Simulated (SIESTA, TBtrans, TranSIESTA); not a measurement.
# 11 atomic layers of GaAs(001), As-terminated, between Au(100) leads (relaxed at zero bias, lead layers held): electron transport

A study of how the conductance of 11 atomic layers of GaAs(001), As-terminated, between Au(100) leads (relaxed at zero bias, lead layers held) changes with the level of theory. The current runs along the third cell vector; the first and last atoms are layers of the leads.

Program: SIESTA 5.4.2, TranSIESTA 5.4.2 and TBtrans 5.4.2. Level of theory: PBE, numerical atomic orbitals (DZP), PseudoDojo norm-conserving files converted to PSML; other levels are named step by step, in the first sound run; inputs show where later runs differ. Results are calculated unless marked as measured.

Report form: the programs' logs are mostly left out.

### 1. Starting point

The cell holds 37 atoms: 26 Au, 6 As and 5 Ga. Cell: a = 4.170 Å, b = 4.170 Å, c = 42.270 Å, α = 90.0°, β = 90.0°, γ = 90.0°. Regions: left electrode layer, 8 atoms (8 Au); scattering region, 21 atoms (10 Au, 6 As and 5 Ga); right electrode layer, 8 atoms (8 Au). The structure's axis is c.

### 2. Relaxation with the leads held

Contact distances set the coupling to the leads, so they are relaxed before any transport step; the lead layers are held so that they stay copies of the electrode cell.

Input file RELAX.fdf:

```
SystemLabel RELAX
NumberOfAtoms 37
NumberOfSpecies 3
%block ChemicalSpeciesLabel
  1 79 Au
  2 33 As
  3 31 Ga
%endblock ChemicalSpeciesLabel
LatticeConstant 1.0 Ang
%block LatticeVectors
  4.170000 0.000000 0.000000
  0.000000 4.170000 0.000000
  0.000000 0.000000 42.269682
%endblock LatticeVectors
AtomicCoordinatesFormat Ang
%block AtomicCoordinatesAndAtomicSpecies
  0.000000 0.000000 1.042500 1
  2.085000 2.085000 1.042500 1
  2.085000 0.000000 3.127500 1
  0.000000 2.085000 3.127500 1
  0.000000 0.000000 5.212500 1
  2.085000 2.085000 5.212500 1
  2.085000 0.000000 7.297500 1
  0.000000 2.085000 7.297500 1
  0.000000 0.000000 9.382500 1
  2.085000 2.085000 9.382500 1
  2.085000 0.000000 11.467500 1
  0.000000 2.085000 11.467500 1
  0.000000 0.000000 13.070521 2
  2.085000 0.000000 14.474885 3
  2.085000 2.085000 15.879249 2
  0.000000 2.085000 17.283613 3
  0.000000 0.000000 18.687977 2
  2.085000 0.000000 20.092341 3
  2.085000 2.085000 21.496705 2
  0.000000 2.085000 22.901069 3
  0.000000 0.000000 24.305434 2
  2.085000 0.000000 25.709798 3
  2.085000 2.085000 27.114162 2
  2.085000 0.000000 28.717182 1
  0.000000 2.085000 28.717182 1
  0.000000 0.000000 30.802182 1
  2.085000 2.085000 30.802182 1
  2.085000 0.000000 32.887182 1
  0.000000 2.085000 32.887182 1
  0.000000 0.000000 34.972182 1
  2.085000 2.085000 34.972182 1
  2.085000 0.000000 37.057182 1
  0.000000 2.085000 37.057182 1
  0.000000 0.000000 39.142182 1
  2.085000 2.085000 39.142182 1
  2.085000 0.000000 41.227182 1
  0.000000 2.085000 41.227182 1
%endblock AtomicCoordinatesAndAtomicSpecies
XC.Functional GGA
XC.Authors PBE
PAO.BasisSize DZP
PAO.EnergyShift 0.01 Ry
PAO.SplitNorm 0.15
Mesh.Cutoff 250 Ry
ElectronicTemperature 800 K
Spin non-polarized
MaxSCFIterations 70
SCF.MustConverge true
SCF.DM.Tolerance 0.001
SCF.H.Tolerance 0.01 eV
SCF.Mixer.Method Pulay
SCF.Mixer.Weight 0.05
SCF.Mixer.History 10
WriteMullikenPop 1
%block kgrid.MonkhorstPack
  4 0 0 0.0
  0 4 0 0.0
  0 0 1 0.0
%endblock kgrid.MonkhorstPack
MD.TypeOfRun Broyden
MD.Steps 16
MD.MaxForceTol 0.08 eV/Ang
MD.MaxDispl 0.15 Ang
Geometry.Must.Converge false
WriteForces true
WriteMDXmol true
%block Geometry.Constraints
  atom [1 -- 8]
  atom [30 -- 37]
%endblock Geometry.Constraints
```

Started as:

```bash
OMP_NUM_THREADS=1 mpirun -n 8 siesta RELAX.fdf > relax.out
```

Run time: 6.8 min. Hardware: 8 MPI ranks of Arm Neoverse V2, shared host; peak memory 1.9 GiB.

Step by step:

| step | energy less that of the first step (eV) |
| --- | --- |
| 1 | 0.0000 |
| 2 | -0.0761 |
| 3 | -0.2466 |
| 4 | -0.3298 |
| 5 | -0.3516 |
| 6 | -0.3558 |
| 7 | -0.3631 |

The atoms that moved most (Å):

| atom | dx | dy | dz | length |
| --- | --- | --- | --- | --- |
| Au24 | 0.000 | 0.000 | 0.247 | 0.247 |
| Au11 | 0.000 | 0.000 | -0.246 | 0.246 |
| Au26 | 0.000 | 0.000 | 0.089 | 0.089 |
| Au10 | 0.000 | 0.000 | -0.078 | 0.078 |
| Au27 | 0.000 | 0.000 | 0.071 | 0.071 |
| Ga22 | 0.000 | 0.000 | -0.069 | 0.069 |
| Ga14 | 0.000 | 0.000 | 0.068 | 0.068 |
| Au9 | 0.000 | 0.000 | -0.060 | 0.060 |

Final coordinates:

```cif
data_structure
_symmetry_space_group_name_H-M 'P 1'
_symmetry_Int_Tables_number 1
_cell_length_a 4.1700
_cell_length_b 4.1700
_cell_length_c 42.2697
_cell_angle_alpha 90.000
_cell_angle_beta 90.000
_cell_angle_gamma 90.000
_cell_volume 735.02
loop_
_atom_site_label
_atom_site_type_symbol
_atom_site_fract_x
_atom_site_fract_y
_atom_site_fract_z
_atom_site_occupancy
Au1 Au 0.00000 0.00000 0.02466 1
Au2 Au 0.50000 0.50000 0.02466 1
Au3 Au 0.50000 0.00000 0.07399 1
Au4 Au 0.00000 0.50000 0.07399 1
Au5 Au 0.00000 0.00000 0.12332 1
Au6 Au 0.50000 0.50000 0.12332 1
Au7 Au 0.50000 0.00000 0.17264 1
Au8 Au 0.00000 0.50000 0.17264 1
Au9 Au 0.00000 0.00000 0.22054 1
Au10 Au 0.50000 0.50000 0.22011 1
Au11 Au 0.50000 0.00000 0.26546 1
Au12 Au 0.00000 0.50000 0.27253 1
As13 As 0.00000 0.00000 0.31024 1
Ga14 Ga 0.50000 0.00000 0.34404 1
As15 As 0.50000 0.50000 0.37667 1
Ga16 Ga 0.00000 0.50000 0.40967 1
As17 As 0.00000 0.00000 0.44243 1
Ga18 Ga 0.50000 0.00000 0.47534 1
As19 As 0.50000 0.50000 0.50825 1
Ga20 Ga 0.00000 0.50000 0.54102 1
As21 As 0.00000 0.00000 0.57401 1
Ga22 Ga 0.50000 0.00000 0.60659 1
As23 As 0.50000 0.50000 0.64044 1
Au24 Au 0.50000 0.00000 0.68523 1
Au25 Au 0.00000 0.50000 0.67819 1
Au26 Au 0.00000 0.00000 0.73081 1
Au27 Au 0.50000 0.50000 0.73039 1
Au28 Au 0.50000 0.00000 0.77886 1
Au29 Au 0.00000 0.50000 0.77898 1
Au30 Au 0.00000 0.00000 0.82736 1
Au31 Au 0.50000 0.50000 0.82736 1
Au32 Au 0.50000 0.00000 0.87668 1
Au33 Au 0.00000 0.50000 0.87668 1
Au34 Au 0.00000 0.00000 0.92601 1
Au35 Au 0.50000 0.50000 0.92601 1
Au36 Au 0.50000 0.00000 0.97534 1
Au37 Au 0.00000 0.50000 0.97534 1
```

This step gave:

```yaml
free_energy: -132530.1788 eV
fermi_energy: -2.315 eV
orbitals: 692
largest_force_component_on_a_free_atom: 0.06927 eV/Å
geometry_steps: 8
```

The path lists 7 of the run's 8 geometries; the energy of the last one is missing from the table. From the first geometry to the last the energy changes by -0.365 eV.

### 3. Bulk run of the lead

This step: PBE, numerical atomic orbitals (DZP), PseudoDojo norm-conserving files converted to PSML; periodic bulk run (SIESTA 5.4.2).

System of this step: principal layer of the lead. Symmetry: Fm-3m, No. 225, cubic system. The conventional cell has a = 4.170 Å, b = 4.170 Å, c = 4.170 Å, α = 90.00°, β = 90.00°, γ = 90.00°. Au has 12 Au at 2.95 Å nearest.

The half-infinite leads enter through self-energies, which come from the Hamiltonian of one bulk principal layer. This run also gives the lead's Fermi level, to which the junction is matched.

Input file ELEC.fdf:

```
SystemLabel ELEC
NumberOfAtoms 8
NumberOfSpecies 3
%block ChemicalSpeciesLabel
  1 79 Au
  2 33 As
  3 31 Ga
%endblock ChemicalSpeciesLabel
LatticeConstant 1.0 Ang
%block LatticeVectors
  4.170000 0.000000 0.000000
  0.000000 4.170000 0.000000
  0.000000 0.000000 8.340000
%endblock LatticeVectors
AtomicCoordinatesFormat Ang
%block AtomicCoordinatesAndAtomicSpecies
  0.000000 0.000000 1.042500 1
  2.085000 2.085000 1.042500 1
  2.085000 0.000000 3.127500 1
  0.000000 2.085000 3.127500 1
  0.000000 0.000000 5.212500 1
  2.085000 2.085000 5.212500 1
  2.085000 0.000000 7.297500 1
  0.000000 2.085000 7.297500 1
%endblock AtomicCoordinatesAndAtomicSpecies
XC.Functional GGA
XC.Authors PBE
PAO.BasisSize DZP
PAO.EnergyShift 0.01 Ry
PAO.SplitNorm 0.15
Mesh.Cutoff 300 Ry
ElectronicTemperature 300 K
Spin non-polarized
MaxSCFIterations 200
SCF.MustConverge true
SCF.DM.Tolerance 0.0001
SCF.H.Tolerance 0.001 eV
SCF.Mixer.Method Pulay
SCF.Mixer.Weight 0.05
SCF.Mixer.History 10
WriteMullikenPop 1
%block kgrid.MonkhorstPack
  6 0 0 0.0
  0 6 0 0.0
  0 0 12 0.0
%endblock kgrid.MonkhorstPack
Diag.ParallelOverK true
TS.HS.Save true
TS.DE.Save true
```

Started as:

```bash
OMP_NUM_THREADS=1 mpirun -n 8 siesta ELEC.fdf > dzp.lead.out
```

It took 10 s on 8 MPI ranks; peak memory 1.5 GiB.

Numbers from this step:

* free energy: -32251.8585 eV
* Fermi energy: -1.556 eV
* orbitals: 152
* largest coupling past the next principal layer: 0 eV

SIESTA lists orbital radii in bohr. The longest on the lead's atoms, 6.13 bohr, is 3.24 Å, so two such orbitals overlap up to 6.49 Å; the nearest atoms of layers two apart are 10.63 Å apart. The projectors of the pseudopotentials let the Hamiltonian reach a little farther than the overlap.

A principal layer may touch only the next one. The stored Hamiltonian has no element past the next layer.

### 4. The junction at zero bias

This step: PBE, numerical atomic orbitals (DZP), PseudoDojo norm-conserving files converted to PSML; open system by non-equilibrium Green functions (TranSIESTA 5.4.2).

System of this step: 11 atomic layers of GaAs(001), As-terminated, between Au(100) leads as built, then relaxed. The cell holds 37 atoms: 26 Au, 6 As and 5 Ga. Its edges and angles: a = 4.170 Å, b = 4.170 Å, c = 42.270 Å, α = 90.0°, β = 90.0°, γ = 90.0°. Regions: left electrode layer, 8 atoms (8 Au); scattering region, 21 atoms (10 Au, 6 As and 5 Ga); right electrode layer, 8 atoms (8 Au). The structure's axis is c.

Now the junction itself. A periodic cycle gives a start, then the density is found from Green functions with open boundaries, summed on a complex contour that starts below the deepest valence shell.

Input file DEV.fdf:

```
SystemLabel DEV
NumberOfAtoms 37
NumberOfSpecies 3
%block ChemicalSpeciesLabel
  1 79 Au
  2 33 As
  3 31 Ga
%endblock ChemicalSpeciesLabel
LatticeConstant 1.0 Ang
%block LatticeVectors
  4.170000 0.000000 0.000000
  0.000000 4.170000 0.000000
  0.000000 0.000000 42.269682
%endblock LatticeVectors
AtomicCoordinatesFormat Ang
%block AtomicCoordinatesAndAtomicSpecies
  0.000000 0.000000 1.042500 1
  2.085000 2.085000 1.042500 1
  2.085000 0.000000 3.127500 1
  0.000000 2.085000 3.127500 1
  0.000000 0.000000 5.212500 1
  2.085000 2.085000 5.212500 1
  2.085000 0.000000 7.297500 1
  0.000000 2.085000 7.297500 1
  -0.000000 0.000000 9.322296 1
  2.085000 2.085000 9.304082 1
  2.085000 -0.000000 11.221035 1
  -0.000000 2.085000 11.519922 1
  -0.000000 -0.000000 13.113663 2
  2.085000 -0.000000 14.542630 3
  2.085000 2.085000 15.921531 2
  0.000000 2.085000 17.316483 3
  -0.000000 0.000000 18.701368 2
  2.085000 0.000000 20.092372 3
  2.085000 2.085000 21.483587 2
  0.000000 2.085000 22.868676 3
  -0.000000 -0.000000 24.263116 2
  2.085000 -0.000000 25.640522 3
  2.085000 2.085000 27.071233 2
  2.085000 0.000000 28.964479 1
  0.000000 2.085000 28.667036 1
  -0.000000 -0.000000 30.891101 1
  2.085000 2.085000 30.873408 1
  2.085000 -0.000000 32.922277 1
  0.000000 2.085000 32.927104 1
  0.000000 0.000000 34.972182 1
  2.085000 2.085000 34.972182 1
  2.085000 0.000000 37.057182 1
  0.000000 2.085000 37.057182 1
  0.000000 0.000000 39.142182 1
  2.085000 2.085000 39.142182 1
  2.085000 0.000000 41.227182 1
  0.000000 2.085000 41.227182 1
%endblock AtomicCoordinatesAndAtomicSpecies
XC.Functional GGA
XC.Authors PBE
PAO.BasisSize DZP
PAO.EnergyShift 0.01 Ry
PAO.SplitNorm 0.15
Mesh.Cutoff 300 Ry
ElectronicTemperature 300 K
Spin non-polarized
MaxSCFIterations 200
SCF.MustConverge true
SCF.DM.Tolerance 0.002
SCF.H.Tolerance 0.03 eV
TS.SCF.DM.Tolerance 0.0001
TS.SCF.H.Tolerance 2.205e-04 Ry
SCF.Mixer.Method Pulay
SCF.Mixer.Weight 0.05
SCF.Mixer.History 10
WriteMullikenPop 1
%block kgrid.MonkhorstPack
  6 0 0 0.0
  0 6 0 0.0
  0 0 2 0.0
%endblock kgrid.MonkhorstPack
%block TS.Elecs
  Left
  Right
%endblock TS.Elecs
%block TS.Elec.Left
  HS ELEC.TSHS
  DM-init bulk
  chemical-potential Left
  semi-inf-direction -A3
  electrode-position 1
  bulk true
  Eta 0.0001 eV
  Out-of-core true
  tbt.Out-of-core false
%endblock TS.Elec.Left
%block TS.Elec.Right
  HS ELEC.TSHS
  DM-init bulk
  chemical-potential Right
  semi-inf-direction +A3
  electrode-position end -1
  bulk true
  Eta 0.0001 eV
  Out-of-core true
  tbt.Out-of-core false
%endblock TS.Elec.Right
%block TS.ChemPots
  Left
  Right
%endblock TS.ChemPots
%block TS.ChemPot.Left
  mu V/2
  contour.eq
    begin
      C-Left
      T-Left
    end
%endblock TS.ChemPot.Left
%block TS.Contour.C-Left
  part circle
  from -130.0 eV + V/2 to -10 kT + V/2
  points 40
  method g-legendre
%endblock TS.Contour.C-Left
%block TS.Contour.T-Left
  part tail
  from prev to inf
  points 10
  method g-fermi
%endblock TS.Contour.T-Left
%block TS.ChemPot.Right
  mu -V/2
  contour.eq
    begin
      C-Right
      T-Right
    end
%endblock TS.ChemPot.Right
%block TS.Contour.C-Right
  part circle
  from -130.0 eV - V/2 to -10 kT - V/2
  points 40
  method g-legendre
%endblock TS.Contour.C-Right
%block TS.Contour.T-Right
  part tail
  from prev to inf
  points 10
  method g-fermi
%endblock TS.Contour.T-Right
TS.Elecs.Neglect.Principal true
TS.Contours.Eq.Pole 2.5 eV
%block TS.Contours.nEq
  neq
%endblock TS.Contours.nEq
%block TS.Contour.nEq.neq
  part line
  from -|V|/2 - 5 kT to |V|/2 + 5 kT
  delta 0.02 eV
  method mid-rule
%endblock TS.Contour.nEq.neq
Diag.ParallelOverK true
SaveElectrostaticPotential true
DM.UseSaveDM true
SolutionMethod transiesta
TS.Voltage 0 eV
TS.SCF.dQ.Converge false
TS.Contours.nEq.Eta 0.005 eV
```

Started as:

```bash
OMP_NUM_THREADS=1 mpirun -n 8 siesta DEV.fdf > dzp.scf0.out
```

Elapsed: 5.4 min, on 8 MPI ranks; peak memory 2.5 GiB.

This step gave:

| Item | Value |
| --- | --- |
| orbitals | 692 |
| excess charge of the open region | 0.0542 e |

The open region is not held to a fixed charge; it ends 0.054 electron over neutrality, which can shift levels.

### 5. T(E) at 0 V

This step: PBE, numerical atomic orbitals (DZP), PseudoDojo norm-conserving files converted to PSML; open system by non-equilibrium Green functions (TBtrans 5.4.2).

T(E) comes from the Green function of the saved Hamiltonian with both leads attached, energy by energy.

Input file TBT.fdf:

```
TS.Voltage 0 eV
%block TBT.k
  12 0 0 0.0
  0 12 0 0.0
  0 0 1 0.0
%endblock TBT.k
%block TBT.Contour.line
  from -0.62 eV to 0.62 eV
  delta 0.04 eV
  method mid-rule
%endblock TBT.Contour.line
TBT.T.Bulk true
TBT.DOS.Gf true
TBT.T.Eig 0
TBT.Elecs.Eta 0.0001 eV
%include DEV.fdf
```

Started as:

```bash
OMP_NUM_THREADS=1 mpirun -n 8 tbtrans TBT.fdf > dzp.tbt0.out
```

The job ended after 1.7 min (8 MPI ranks; peak memory 0.44 GiB).

This step gave:

| Property | Result |
| --- | --- |
| transmission at the Fermi level | 0.07331 |
| open channels of the lead | 1.923 |
| conductance | 0.08070 G₀ |
| conductance per area | 3.60e13 S/m² |

One spin. Table of transmission by energy, zero at the Fermi level:

| energy (eV) | transmission |
| --- | --- |
| -0.600 | 0.0374 |
| -0.560 | 0.0401 |
| -0.520 | 0.0424 |
| -0.480 | 0.0430 |
| -0.440 | 0.0433 |
| -0.400 | 0.0469 |
| -0.360 | 0.0532 |
| -0.320 | 0.0566 |
| -0.280 | 0.0595 |
| -0.240 | 0.0702 |
| -0.200 | 0.0691 |
| -0.160 | 0.0674 |
| -0.120 | 0.0677 |
| -0.080 | 0.0744 |
| -0.040 | 0.0908 |
| 0.000 | 0.0733 |
| 0.040 | 0.0858 |
| 0.080 | 0.0811 |
| 0.120 | 0.0827 |
| 0.160 | 0.0883 |
| 0.200 | 0.103 |
| 0.240 | 0.112 |
| 0.280 | 0.112 |
| 0.320 | 0.115 |
| 0.360 | 0.117 |
| 0.400 | 0.144 |
| 0.440 | 0.124 |
| 0.480 | 0.118 |
| 0.520 | 0.118 |
| 0.560 | 0.119 |
| 0.600 | 0.122 |

At the mean Fermi level; k in fractions of b1, b2. Transmission by k, the first 40 of 74 rows:

| k1 | k2 | weight | t |
| --- | --- | --- | --- |
| -0.4167 | 0 | 0.01389 | 0.4291 |
| -0.3333 | 0 | 0.01389 | 0.2709 |
| -0.25 | 0 | 0.01389 | 0.2742 |
| -0.1667 | 0 | 0.01389 | 0.1093 |
| -0.08333 | 0 | 0.01389 | 0.414 |
| 0 | 0 | 0.006944 | 0.9901 |
| 0.5 | 0 | 0.006944 | 0.5575 |
| -0.4167 | 0.08333 | 0.01389 | 0.0424 |
| -0.3333 | 0.08333 | 0.01389 | 0.03621 |
| -0.25 | 0.08333 | 0.01389 | 0.04522 |
| -0.1667 | 0.08333 | 0.01389 | 0.01016 |
| -0.08333 | 0.08333 | 0.01389 | 0.2919 |
| 0 | 0.08333 | 0.01389 | 0.4174 |
| 0.08333 | 0.08333 | 0.01389 | 0.2919 |
| 0.1667 | 0.08333 | 0.01389 | 0.01016 |
| 0.25 | 0.08333 | 0.01389 | 0.04522 |
| 0.3333 | 0.08333 | 0.01389 | 0.03621 |
| 0.4167 | 0.08333 | 0.01389 | 0.0424 |
| 0.5 | 0.08333 | 0.01389 | 0.05394 |
| -0.4167 | 0.1667 | 0.01389 | 9.83e-4 |
| -0.3333 | 0.1667 | 0.01389 | 0.002057 |
| -0.25 | 0.1667 | 0.01389 | 0.002467 |
| -0.1667 | 0.1667 | 0.01389 | 0.005472 |
| -0.08333 | 0.1667 | 0.01389 | 0.007052 |
| 0 | 0.1667 | 0.01389 | 0.1157 |
| 0.08333 | 0.1667 | 0.01389 | 0.007052 |
| 0.1667 | 0.1667 | 0.01389 | 0.005472 |
| 0.25 | 0.1667 | 0.01389 | 0.002467 |
| 0.3333 | 0.1667 | 0.01389 | 0.002057 |
| 0.4167 | 0.1667 | 0.01389 | 9.83e-4 |
| 0.5 | 0.1667 | 0.01389 | 9.74e-6 |
| -0.4167 | 0.25 | 0.01389 | 8.48e-4 |
| -0.3333 | 0.25 | 0.01389 | 4.20e-4 |
| -0.25 | 0.25 | 0.01389 | 1.35e-5 |
| -0.1667 | 0.25 | 0.01389 | 0.002258 |
| -0.08333 | 0.25 | 0.01389 | 0.03964 |
| 0 | 0.25 | 0.01389 | 0.2572 |
| 0.08333 | 0.25 | 0.01389 | 0.03964 |
| 0.1667 | 0.25 | 0.01389 | 0.002258 |
| 0.25 | 0.25 | 0.01389 | 1.35e-5 |

Mulliken DOS an atom, one spin over height of the atomic layer and energy from the Fermi level.

Ten even steps from '0' (0.020 states/eV) to '9' (0.456 states/eV), each cell a mean:
```
2221100000112222
2221100000012222
2221100000112222
3492100000129423
3362100000126323
3483100000124333
2231100000112233
2241100000126322
2221100000113222
2231100000113222
3341100000128433
3341100000114323
2341100000114223
2341100000114222
2341100000114322
3461100000117433
2341100000114323
2341100000114332
2231100000114322
2231100000113222
2231100000113222
2231100000113222
```
Columns: height of the atomic layer (Å) from 9.31 to 32.9 (not evenly spaced); rows upwards: energy from the Fermi level (eV) from -0.6 to 0.6.

One spin. Table of open channels of the lead by energy, zero at the Fermi level:

| energy (eV) | open channels of the lead |
| --- | --- |
| -0.600 | 1.70 |
| -0.560 | 1.70 |
| -0.480 | 1.76 |
| -0.440 | 1.78 |
| -0.360 | 1.78 |
| -0.320 | 1.76 |
| -0.240 | 1.81 |
| -0.200 | 1.81 |
| -0.160 | 1.81 |
| -0.080 | 1.92 |
| -0.040 | 1.92 |
| 0.000 | 1.92 |
| 0.040 | 1.92 |
| 0.080 | 1.87 |
| 0.160 | 1.92 |
| 0.200 | 1.92 |
| 0.240 | 1.92 |
| 0.320 | 1.98 |
| 0.360 | 1.98 |
| 0.440 | 1.98 |
| 0.480 | 1.92 |
| 0.560 | 1.98 |
| 0.600 | 1.98 |

One spin; device region. The density of states, device by energy, zero at the Fermi level; read off at these points:

| energy (eV) | density of states, device (states/eV) |
| --- | --- |
| -0.600 | 2.16 |
| -0.560 | 2.12 |
| -0.520 | 2.10 |
| -0.480 | 2.11 |
| -0.440 | 2.18 |
| -0.400 | 2.31 |
| -0.360 | 2.52 |
| -0.320 | 2.56 |
| -0.280 | 2.51 |
| -0.240 | 3.29 |
| -0.200 | 2.36 |
| -0.160 | 2.29 |
| -0.120 | 2.29 |
| -0.080 | 2.33 |
| -0.040 | 2.47 |
| 0.000 | 2.28 |
| 0.040 | 3.43 |
| 0.080 | 2.08 |
| 0.120 | 2.03 |
| 0.160 | 1.96 |
| 0.200 | 2.65 |
| 0.240 | 2.12 |
| 0.280 | 2.36 |
| 0.320 | 3.30 |
| 0.360 | 2.28 |
| 0.400 | 4.66 |
| 0.440 | 2.53 |
| 0.480 | 1.94 |
| 0.520 | 1.95 |
| 0.560 | 1.97 |
| 0.600 | 1.99 |

The conductance is 0.0807 G0. That is a thermal mean; T at the Fermi level itself gives 0.0733 G0, and T(E) is not smooth near it. By hand: With G0 = 2e²/h = 77.48 µS, G = 0.0807 × 77.48 µS = 6.25 µS, a resistance of 160 kΩ a cell. Per area that is a resistance of 0.0278 Ω µm².

### 6. The junction at zero bias, case periodic cell

This step: PBE, numerical atomic orbitals (DZP), PseudoDojo norm-conserving files converted to PSML; periodic run of the junction (SIESTA 5.4.2).

Changed here: periodic cell. A periodic run needs no contour and no self-energies in its cycle; at zero bias it agrees with the open one where the leads screen well.

DEV.fdf, as its differences from that of step 4:

```diff
@@ -64,6 +64,4 @@
 SCF.MustConverge true
-SCF.DM.Tolerance 0.002
-SCF.H.Tolerance 0.03 eV
-TS.SCF.DM.Tolerance 0.0001
-TS.SCF.H.Tolerance 2.205e-04 Ry
+SCF.DM.Tolerance 0.0001
+SCF.H.Tolerance 0.001 eV
 SCF.Mixer.Method Pulay
@@ -161,5 +159,3 @@
 DM.UseSaveDM true
-SolutionMethod transiesta
-TS.Voltage 0 eV
-TS.SCF.dQ.Converge false
-TS.Contours.nEq.Eta 0.005 eV
+SolutionMethod diagon
+TS.HS.Save true
```

Started as:

```bash
OMP_NUM_THREADS=1 mpirun -n 8 siesta DEV.fdf > periodic.scf0.out
```

The job ended after 4.3 min (8 MPI ranks; peak memory 2.5 GiB).

Counted from each run's Fermi level, the end layer's on-site energies lie 0.021 eV from those of the bulk electrode, a small step on average.

### 7. Transmission at zero bias, case periodic cell

This step: PBE, numerical atomic orbitals (DZP), PseudoDojo norm-conserving files converted to PSML; Hamiltonian of the periodic cell between leads' self-energies (TBtrans 5.4.2).

TBT.fdf, as its differences from that of step 5:

```diff
@@ -1,2 +1,3 @@
 TS.Voltage 0 eV
+TBT.HS DEV.TSHS
 %block TBT.k
```

Started as:

```bash
OMP_NUM_THREADS=1 mpirun -n 8 tbtrans TBT.fdf > periodic.tbt0.out
```

The job ended after 1.8 min (8 MPI ranks; peak memory 0.44 GiB).

One spin. The transmission by energy, zero at the Fermi level:

| energy (eV) | transmission |
| --- | --- |
| -0.600 | 0.0377 |
| -0.560 | 0.0400 |
| -0.520 | 0.0420 |
| -0.480 | 0.0427 |
| -0.440 | 0.0435 |
| -0.400 | 0.0475 |
| -0.360 | 0.0536 |
| -0.320 | 0.0576 |
| -0.280 | 0.0615 |
| -0.240 | 0.0765 |
| -0.200 | 0.0732 |
| -0.160 | 0.0711 |
| -0.120 | 0.0712 |
| -0.080 | 0.0774 |
| -0.040 | 0.0915 |
| 0.000 | 0.0751 |
| 0.040 | 0.0765 |
| 0.080 | 0.0812 |
| 0.120 | 0.0806 |
| 0.160 | 0.0852 |
| 0.200 | 0.0934 |
| 0.240 | 0.114 |
| 0.280 | 0.110 |
| 0.320 | 0.111 |
| 0.360 | 0.119 |
| 0.400 | 0.115 |
| 0.440 | 0.143 |
| 0.480 | 0.116 |
| 0.520 | 0.115 |
| 0.560 | 0.116 |
| 0.600 | 0.119 |

The conductance is 0.0797 G0, 1.2 % under that of the case PBE, DZP. Per area that is a resistance of 0.0282 Ω µm².

(Part 1 of 2 ends here.)

[Logs are printed without paths, hosts, clocks, repeated set-up lines and the standing remarks that a program may print on its own settings, such as how far it seeks lower states.]

[Hosts, paths, dates, database ids (printed as entryN), source tags and the programs' standing remarks are cut or masked in the printed files.]
